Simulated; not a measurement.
# λ, α²F and ρ(T) of Pb (Fm-3m), part 2 of 3

Question: is the lattice of Pb (Fm-3m) stable, and if so, what are its coupling constant and resistivity?

DFT PBE, scalar-relativistic, plane waves, PAW; PAW set soft_1.

So far. Step 2 (Relaxation): The largest force is now zero by symmetry and the largest stress component 0.026 GPa, small enough for phonons. The relaxed cell has a = 5.031 Å (conventional setting).

## 3. Resistivity: q 2×2×2, k 8×8×8, scattering 12×12×12

Phonons, couplings and the Boltzmann equation in one run.

The input, input.yaml:

```yaml
crystal:
  lattice:
    - [0.0, 2.5156208674, 2.5156208674]
    - [2.5156208674, 0.0, 2.5156208674]
    - [2.5156208674, 2.5156208674, 0.0]
  atoms:
    - { symbol: Pb, position: [0.0, 0.0, 0.0] }
kpoints:
  mp_grid: { grid: [8, 8, 8] }
hamiltonian:
  xc: pbe
  pseudopotentials: { kind: paw, paw: { folder: soft_1 } }
scf:
  occupations: { method: methfessel_paxton, width: 0.2 }
output:
  eigenvalues: true
phonons:
  method: dfpt
  qmesh: [2, 2, 2]
  temperatures: { t_max: 1000, t_step: 50 }
  qpath:
    path:
      - [[0.0, 0.0, 0.0], [0.5, 0.0, 0.5], [0.625, 0.25, 0.625]]
      - [[0.375, 0.375, 0.75], [0.0, 0.0, 0.0], [0.5, 0.5, 0.5], [0.5, 0.25, 0.75], [0.5, 0.0, 0.5]]
    npoints: 6
  electrical_resistivity:
    mesh: [12, 12, 12]
    temperatures: [20.0, 50.0, 80.0, 100.0, 150.0, 200.0, 273.0, 300.0, 400.0, 500.0, 600.0, 800.0]
  superconductivity: { mesh: [12, 12, 12] }
```

Command:

```sh
$ dft run input.yaml --threads 16 --pin off --max-ram 92160MiB --backend cuda --events-out ev --progress --plain --runs-dir out --max-vram 78GiB
```

Numbers of over 12 decimals in the logs are rounded to 6 here.

Log:

```text
[...]
Crystal: 1 atoms, lattice volume = 31.839 Å³
Basis set: ecut = 420 eV, 609 PW (Γ), exchange–correlation on 48×48×48 points (8 copies of the dense FFT grid, shifted against one another)
Bands: 11, of which v1, the nominal top of the filled ones, is band 7 counted from 1 (6 counted from 0)
Symmetry: 48 space group operations
k-points: 29 of 512
[...]
SCF iter   1: F=—  HF=-11908.856227 eV  |F-HF|=—  |Δ(HF+E_count)|=         —  Δρ=7.21e-3  dr2=2.72e-2  ethr=3.10e-3  ⟨swp⟩=5.7  Hψ=2080  notcnv=0
[...]
SCF iter   2: F=—  HF=-11908.846239 eV  |F-HF|=—  |Δ(HF+E_count)|=   9.99e-3  S|Δr|=    0.00e0  Δρ=2.84e-3  dr2=2.39e-3  ethr=1.94e-4  ⟨swp⟩=2.3  Hψ=755  notcnv=0
[...]
SCF iter   7: F=-11908.846249 eV  HF=-11908.846249 eV  |F-HF|=3.64e-12  |Δ(HF+E_count)|=  2.36e-11  S|Δr|=    0.00e0  Δρ=8.11e-8  dr2=1.54e-12  ethr=1.00e-12  ⟨swp⟩=7.9  Hψ=2329  notcnv=0
SCF 1 converged in 7 iterations: F = -11908.846249 eV  dr2 = 1.54e-12
[...]
NSCF: frozen V_eff on 29 k-points, pencils in batches of 32, up to order 44
[...]
NSCF: frozen V_eff on 29 k-points
[...]
DFPT response loops at q = (0, 0, 0) (fractional): preconditioner auto → Kerker (q_TF=auto, 2.379 Å⁻¹) (partly filled bands, converged f_vac=0.000); β = 1.00, the filter's whole step (`scf.mixing.beta` (0.50) is not read by the response loops under this deck's `scf.mixing.preconditioner`; to damp them name `kerker` or `kerker_dos`, under which they read `scf.mixing.beta`, and type it under 1.00, their step now; both keys bind the ground state too); Anderson in place of MSR1; while a model of the screening serves, it and β = 1 on shorter waves in the place of filter and β
[...]
SCF iter   1: F=—  HF=-11908.856227 eV  |F-HF|=—  |Δ(HF+E_count)|=         —  Δρ=7.21e-3  dr2=2.72e-2  ethr=3.10e-3  ⟨swp⟩=5.7  Hψ=2080  notcnv=0
[...]
SCF iter   6: F=—  HF=-11908.846249 eV  |F-HF|=—  |Δ(HF+E_count)|=  8.49e-10  S|Δr|=    0.00e0  Δρ=3.29e-7  dr2=1.54e-11  ethr=4.09e-11  ⟨swp⟩=2.0  Hψ=519  notcnv=0
[...]
SCF 2 converged in 7 iterations: F = -11908.846249 eV  dr2 = 1.53e-12
[...]
SCF converged after 7 iterations
[...]
mean free path at 80 K (of a tensor a third of its trace): 27.6 nm by what each carries, 24.7 by the Fermi surface alone
  Hall coefficient in a weak field at 80 K (a third of the trace): 5.836e-11 m³/C (how far it moves between the two finest meshes is not known); by each state's relaxation time: 4.847e-11 m³/C; by a constant relaxation time: -1.456e-11 m³/C
[...]
the resistivity times a path that all electrons share, by the Fermi surface of the deck's mesh alone (a third of the trace): 8.159e-16 Ω·m²
  not converged in the mesh (λ; λ_tr; the resistivity at 20 K by 22.77 %; the resistivity at 50 K by 23.22 %; the resistivity at 80 K by 23.17 %; the resistivity at 100 K by 23.16 %; the resistivity at 150 K by 23.17 %; the resistivity at 200 K by 23.23 %; the resistivity at 273 K by 23.32 %; the resistivity at 300 K by 23.35 %; the resistivity at 400 K by 23.34 %; the resistivity at 500 K by 23.20 %; the resistivity [...]
  vibrations of 8 cells: unjudged by the run; compare a larger repeat
  the changes of the potential over all sites missed a rigid shift's by 0.00 % (the site terms' by 0.00 %)
  between the force constants' wavevectors the phonons are obtained by Fourier interpolation alone: along a vector of fewer than three repeats the shortest translation of the supercell is 7.115 Å, and under 8.894 Å the phonon self-energy is left out by default: enlarge phonons.supercell (under dfpt, phonons.qmesh)
--- Superconductivity: potentials and phonons of a 2×2×2 supercell ---
           mesh         λ    ħω_log (meV)  μ* declared at (meV)
       12×12×12    1.1587           5.421                5.914
          6×6×6    1.3840           5.484                5.931
          3×3×3    0.9048           5.703                6.042
  λ by the species' shares of the modes' patterns: Pb 1.1587
  with the Fermi level up to 8.4 meV (the hardest mode) off, states and modes as they are: density of states 0.2713 to 0.2721 /eV of one spin and cell, λ 1.1556 to 1.1614
  transition temperature on the deck's mesh (K), isotropic and anisotropic, restricted to the Fermi surface (FSR) and over the full bandwidth (FBW), and the last with the density of states resolved in a narrower window:
        μ*   McMillan   Allen–Dynes      iso. FSR      iso. FBW    aniso. FSR    aniso. FBW  narrow window
      0.08      5.818         6.286         6.217         6.216         6.438         6.437          6.437
      0.10      5.390         5.785         5.659         5.659         5.887         5.886          5.886
      0.12      4.965         5.300         5.120         5.120         5.353         5.353          5.353
      0.13      4.754         5.062         4.858         4.858         5.094         5.093          5.093
      0.14      4.545         4.829         4.601         4.601         4.839         4.839          4.839
      0.16      4.133         4.372         4.104         4.104         4.346         4.345          4.345
      0.20      3.336         3.503         3.181         3.181         3.427         3.426          3.426
  isotope coefficients −∂ln Tc/∂ln M under μ* = 0.13, the force constants as they are, of the isotropic transitions restricted to the Fermi surface and over the full bandwidth: Pb 0.455 and 0.455
  gaps at the Fermi level over the full bandwidth under μ* = 0.1, 1.472 K: 0.474 to 1.201 meV
[...]
not converged in the mesh (λ, the transition temperature): between neighbouring meshes, the two finest first, λ moves by 19.44 % and 34.62 % and the anisotropic transition temperature over the full bandwidth at μ* = 0.13 by 29.55 % and 42.91 %; converged means that the two finest part by at most 2.00 % and 5.00 %
  vibrations of 8 cells: unjudged by the run; compare a larger repeat
[...]
```

The job ended after 9.4 s (1 × NVIDIA GB200 with 16 threads of Arm Neoverse V2, shared host; peak memory 1.4 GiB; 54 s of CPU time).

In the SCF lines HF is the Harris–Foulkes energy and dr2 the Hartree energy of the density residual, in eV; the loop may stop once dr2 is under the threshold and the program's other checks hold. Hψ counts applications of the Hamiltonian.

This step gave:

* zero point energy: 0.008670 eV/cell
* share of imaginary modes in the plain interpolation between solved wavevectors: 0
* highest frequency, solved or plainly interpolated: 67.6 cm⁻¹
* Debye temperature (second moment): 89 K
* resistivity at 300 K: 13.18 μΩ cm
* coupling constant λ: 1.159
* density of states at the Fermi level: 0.2717 states/eV a spin and cell
* log mean phonon energy ħω_log: 5.421 meV
* transport coupling constant λ_tr: 0.9631, 0.9631, 0.9631 (xx, yy, zz)
* Drude plasma energy: 9.139, 9.139, 9.139 eV (xx, yy, zz)
* resistivity times mean free path: 8.159, 8.159, 8.159 × 10⁻¹⁶ Ω m² (xx, yy, zz)
* second-moment phonon energy ħω₂: 5.914 meV
* coupling λ by branch: 0.358, 0.406, 0.395 (branches by rank of frequency)

Phonon-limited, linearised Boltzmann equation on a 12x12x12 mesh. Resistivity, along x against temperature:

| temperature (K) | resistivity, along x (μΩ cm) |
| --- | --- |
| 20 | 0.320 |
| 50 | 1.86 |
| 80 | 3.31 |
| 100 | 4.24 |
| 150 | 6.50 |
| 200 | 8.74 |
| 273 | 12.0 |
| 300 | 13.2 |
| 400 | 17.6 |
| 500 | 22.0 |
| 600 | 26.4 |
| 800 | 35.3 |

By its own test the run is not converged in the mesh. λ = 1.16 and 13.2 μΩ cm at 300 K. The run's own test puts 23 % between its two finest meshes on the component of the resistivity at 300 K that moves most, so it is not converged. By the run's own test λ moves by 19 % between its two finest scattering meshes.

## 4. Coupling and resistivity: q 3×3×3, k 9×9×9, scattering 16×16×16

The next rung changes the q mesh, which sets the reach of the force constants and couplings; the k mesh of the density and its response; the scattering mesh, which samples the Fermi surface; the phonon self-energy between the q points, now taken in.

input.yaml, the sections that differ from step 3:

```yaml
kpoints:
  mp_grid: { grid: [9, 9, 9] }
phonons:
  method: dfpt
  qmesh: [3, 3, 3]
  temperatures: { t_max: 1000, t_step: 50 }
  qpath:
    path:
      - [[0.0, 0.0, 0.0], [0.5, 0.0, 0.5], [0.625, 0.25, 0.625]]
      - [[0.375, 0.375, 0.75], [0.0, 0.0, 0.0], [0.5, 0.5, 0.5], [0.5, 0.25, 0.75], [0.5, 0.0, 0.5]]
    npoints: 6
  electrical_resistivity:
    mesh: [16, 16, 16]
    temperatures: [20.0, 50.0, 80.0, 100.0, 150.0, 200.0, 273.0, 300.0, 400.0, 500.0, 600.0, 800.0]
  superconductivity: { mesh: [16, 16, 16] }
# crystal, hamiltonian, scf, output: as in step 3
```

Log:

```text
[...]
Crystal: 1 atoms, lattice volume = 31.839 Å³
Basis set: ecut = 420 eV, 609 PW (Γ), exchange–correlation on 48×48×48 points (8 copies of the dense FFT grid, shifted against one another)
Bands: 11, of which v1, the nominal top of the filled ones, is band 7 counted from 1 (6 counted from 0)
Symmetry: 48 space group operations
k-points: 35 of 729
[...]
0.12      4.796         5.132         4.937         4.938         5.174         5.172          5.172
      0.13      4.595         4.905         4.688         4.688         4.927         4.926          4.925
      0.14      4.396         4.681         4.443         4.444         4.685         4.684          4.684
      0.16      4.003         4.243         3.970         3.970         4.216         4.215          4.215
      0.20      3.242         3.411         3.091         3.091         3.341         3.341          3.340
[...]
vibrations of 27 cells: unjudged by the run; compare a larger repeat
[...]
[key lines of the parts left out:]
SCF converged after 6 iterations
```

Run time: 14 s. Hardware: 1 × NVIDIA GB200 with 16 threads; peak memory 2.4 GiB.

Numbers from this step:

* zero point energy: 0.009090 eV/cell
* highest frequency, solved or plainly interpolated: 74.6 cm⁻¹
* Debye temperature (second moment): 95 K
* resistivity at 300 K: 13.82 μΩ cm
* coupling constant λ: 1.172
* density of states at the Fermi level: 0.2634 states/eV a spin and cell
* log mean phonon energy ħω_log: 5.158 meV
* transport coupling constant λ_tr: 0.9902, 0.9902, 0.9902 (xx, yy, zz)
* Drude plasma energy: 9.016, 9.016, 9.016 eV (xx, yy, zz)
* resistivity times mean free path: 8.403, 8.403, 8.403 × 10⁻¹⁶ Ω m² (xx, yy, zz)
* second-moment phonon energy ħω₂: 5.719 meV
* coupling λ by branch: 0.494, 0.371, 0.306 (branches by rank of frequency)

Table of Eliashberg function α²F by phonon energy; read off at these points:

| phonon energy (meV) | α²F | α²F tr |
| --- | --- | --- |
| 0.40 | 1.0e-4 | 0 |
| 0.60 | 3.5e-4 | 2.4e-5 |
| 0.80 | 0.00112 | 2.1e-4 |
| 1.00 | 0.00334 | 7.2e-4 |
| 1.20 | 0.00528 | 0.00149 |
| 1.40 | 0.00836 | 0.00283 |
| 1.60 | 0.0130 | 0.00484 |
| 1.80 | 0.0211 | 0.00837 |
| 2.00 | 0.0303 | 0.0131 |
| 2.20 | 0.0415 | 0.0190 |
| 2.40 | 0.0565 | 0.0282 |
| 2.60 | 0.0700 | 0.0381 |
| 2.80 | 0.0840 | 0.0495 |
| 3.00 | 0.101 | 0.0638 |
| 3.20 | 0.130 | 0.0868 |
| 3.40 | 0.163 | 0.115 |
| 3.60 | 0.353 | 0.271 |
| 3.80 | 0.466 | 0.382 |
| 4.00 | 0.584 | 0.504 |
| 4.20 | 0.680 | 0.604 |
| 4.40 | 0.648 | 0.573 |
| 4.60 | 0.615 | 0.547 |
| 4.80 | 0.756 | 0.678 |
| 4.91 | 0.915 | 0.834 |
| 5.00 | 0.886 | 0.813 |
| 5.20 | 0.793 | 0.731 |
| 5.40 | 0.707 | 0.650 |
| 5.60 | 0.601 | 0.543 |
| 5.80 | 0.383 | 0.323 |
| 6.00 | 0.350 | 0.276 |
| 6.20 | 0.333 | 0.249 |
| 6.40 | 0.371 | 0.273 |
| 6.60 | 0.441 | 0.327 |
| 6.80 | 0.473 | 0.345 |
| 7.00 | 0.478 | 0.354 |
| 7.20 | 0.455 | 0.355 |
| 7.40 | 0.452 | 0.376 |
| 7.60 | 0.493 | 0.443 |
| 7.80 | 0.762 | 0.734 |
| 7.93 | 1.36 | 1.32 |
| 8.00 | 1.38 | 1.29 |
| 8.20 | 1.09 | 1.04 |
| 8.40 | 0.566 | 0.585 |
| 8.60 | 0.0917 | 0.0901 |

By its own test the run is not converged in the mesh. λ = 1.17 and 13.8 μΩ cm at 300 K, against 1.16 and 13.2 in the run with q 2×2×2, k 8×8×8, scattering 12×12×12 (+1.1 % and +4.9 %).

## 5. Resistivity: q 4×4×4, k 12×12×12, scattering 20×20×20

The next rung changes the q mesh, which sets the reach of the force constants and couplings; the k mesh of the density and its response; the scattering mesh, which samples the Fermi surface.

input.yaml, the sections that differ from step 4:

```yaml
kpoints:
  mp_grid: { grid: [12, 12, 12] }
phonons:
  method: dfpt
  qmesh: [4, 4, 4]
  temperatures: { t_max: 1000, t_step: 50 }
  qpath:
    path:
      - [[0.0, 0.0, 0.0], [0.5, 0.0, 0.5], [0.625, 0.25, 0.625]]
      - [[0.375, 0.375, 0.75], [0.0, 0.0, 0.0], [0.5, 0.5, 0.5], [0.5, 0.25, 0.75], [0.5, 0.0, 0.5]]
    npoints: 6
  electrical_resistivity:
    mesh: [20, 20, 20]
    temperatures: [20.0, 50.0, 80.0, 100.0, 150.0, 200.0, 273.0, 300.0, 400.0, 500.0, 600.0, 800.0]
  superconductivity: { mesh: [20, 20, 20] }
# crystal, hamiltonian, scf, output: as in step 4
```

Log:

```text
[...]
Crystal: 1 atoms, lattice volume = 31.839 Å³
Basis set: ecut = 420 eV, 609 PW (Γ), exchange–correlation on 48×48×48 points (8 copies of the dense FFT grid, shifted against one another)
Bands: 11, of which v1, the nominal top of the filled ones, is band 7 counted from 1 (6 counted from 0)
Symmetry: 48 space group operations
k-points: 72 of 1728
[...]
0.12      4.553         4.850         4.655         4.655         4.894         4.894          4.894
      0.13      4.352         4.624         4.409         4.409         4.650         4.650          4.650
      0.14      4.152         4.402         4.168         4.168         4.411         4.411          4.411
      0.16      3.759         3.968         3.702         3.702         3.949         3.949          3.949
      0.20      3.002         3.147         2.841         2.841         3.091         3.091          3.091
[...]
vibrations of 64 cells: unjudged by the run; compare a larger repeat
[...]
[key lines of the parts left out:]
SCF converged after 7 iterations
```

The job ended after 24 s (1 × NVIDIA GB200 with 16 threads; peak memory 3.2 GiB; 3.4 min of CPU time).

Numbers from this step:

- zero point energy: 0.007837 eV/cell
- highest frequency, solved or plainly interpolated: 57.4 cm⁻¹
- Debye temperature (second moment): 80 K
- resistivity at 300 K: 13.45 μΩ cm
- coupling constant λ: 1.122
- density of states at the Fermi level: 0.262 states/eV a spin and cell
- log mean phonon energy ħω_log: 5.207 meV
- transport coupling constant λ_tr: 0.9549, 0.9549, 0.9549 (xx, yy, zz)
- Drude plasma energy: 8.984, 8.984, 8.984 eV (xx, yy, zz)
- resistivity times mean free path: 8.457, 8.457, 8.457 × 10⁻¹⁶ Ω m² (xx, yy, zz)
- second-moment phonon energy ħω₂: 5.738 meV
- coupling λ by branch: 0.465, 0.359, 0.297 (branches by rank of frequency)

The run reports squared frequencies that differ by up to 38 % between the solve mesh and the fine mesh. By its own test the run is not converged in the mesh. λ = 1.12 and 13.4 μΩ cm at 300 K, against 1.17 and 13.8 in the run with q 3×3×3, k 9×9×9, scattering 16×16×16 (-4.3 % and -2.7 %).

## 6. Coupling and resistivity: q 4×4×4, k 16×16×16, scattering 24×24×24

The next rung changes the k mesh of the density and its response; the scattering mesh, which samples the Fermi surface.

input.yaml: that of step 5 with these lines changed.

```diff
@@ -8,3 +8,3 @@
 kpoints:
-  mp_grid: { grid: [12, 12, 12] }
+  mp_grid: { grid: [16, 16, 16] }
 hamiltonian:
@@ -26,4 +26,4 @@
   electrical_resistivity:
-    mesh: [20, 20, 20]
+    mesh: [24, 24, 24]
     temperatures: [20.0, 50.0, 80.0, 100.0, 150.0, 200.0, 273.0, 300.0, 400.0, 500.0, 600.0, 800.0]
-  superconductivity: { mesh: [20, 20, 20] }
+  superconductivity: { mesh: [24, 24, 24] }
```

Log:

```text
[...]
Crystal: 1 atoms, lattice volume = 31.839 Å³
Basis set: ecut = 420 eV, 609 PW (Γ), exchange–correlation on 48×48×48 points (8 copies of the dense FFT grid, shifted against one another)
Bands: 11, of which v1, the nominal top of the filled ones, is band 7 counted from 1 (6 counted from 0)
Symmetry: 48 space group operations
k-points: 145 of 4096
[...]
0.12      4.736         5.059         4.863         4.863         5.103         5.103          5.103
      0.13      4.534         4.831         4.613         4.613         4.857         4.857          4.857
      0.14      4.333         4.606         4.369         4.369         4.615         4.615          4.615
      0.16      3.938         4.168         3.896         3.896         4.146         4.146          4.146
      0.20      3.175         3.335         3.019         3.019         3.274         3.274          3.274
[...]
vibrations of 64 cells: unjudged by the run; compare a larger repeat
[...]
[key lines of the parts left out:]
SCF converged after 7 iterations
```

Wall time 34 s (1 × NVIDIA GB200 with 16 threads); peak memory 3.2 GiB.

Numbers from this step:

```yaml
zero_point_energy: 0.008650 eV/cell
highest_frequency_solved_or_plainly_interpolated: 68.4 cm⁻¹
debye_temperature_second_moment: 90 K
resistivity_at_300_k: 13.68 μΩ cm
coupling_constant_lambda: 1.154
density_of_states_at_the_fermi_level: 0.2633 states/eV a spin and cell
log_mean_phonon_energy_omega_log: 5.201 meV
transport_coupling_constant_lambda_tr: 0.9777, 0.9777, 0.9777 (xx, yy, zz)
drude_plasma_energy: 9.017, 9.017, 9.017 eV (xx, yy, zz)
resistivity_times_mean_free_path: 8.396, 8.396, 8.396 × 10⁻¹⁶ Ω m² (xx, yy, zz)
second_moment_phonon_energy_omega: 5.745 meV
coupling_lambda_by_branch: 0.478, 0.368, 0.308 (branches by rank of frequency)
```

By its own test the run is not converged in the mesh. λ = 1.15 and 13.7 μΩ cm at 300 K, against 1.12 and 13.4 in the run with q 4×4×4, k 12×12×12, scattering 20×20×20 (+2.9 % and +1.7 %).

[end of part 2 of 3]

[Logs are printed without paths, hosts, clocks, repeated set-up lines and the standing remarks that a program may print on its own settings, such as how far it seeks lower states.]

[Hosts, paths, dates, database ids (printed as entryN), source tags and the programs' standing remarks are cut or masked in the printed files.]
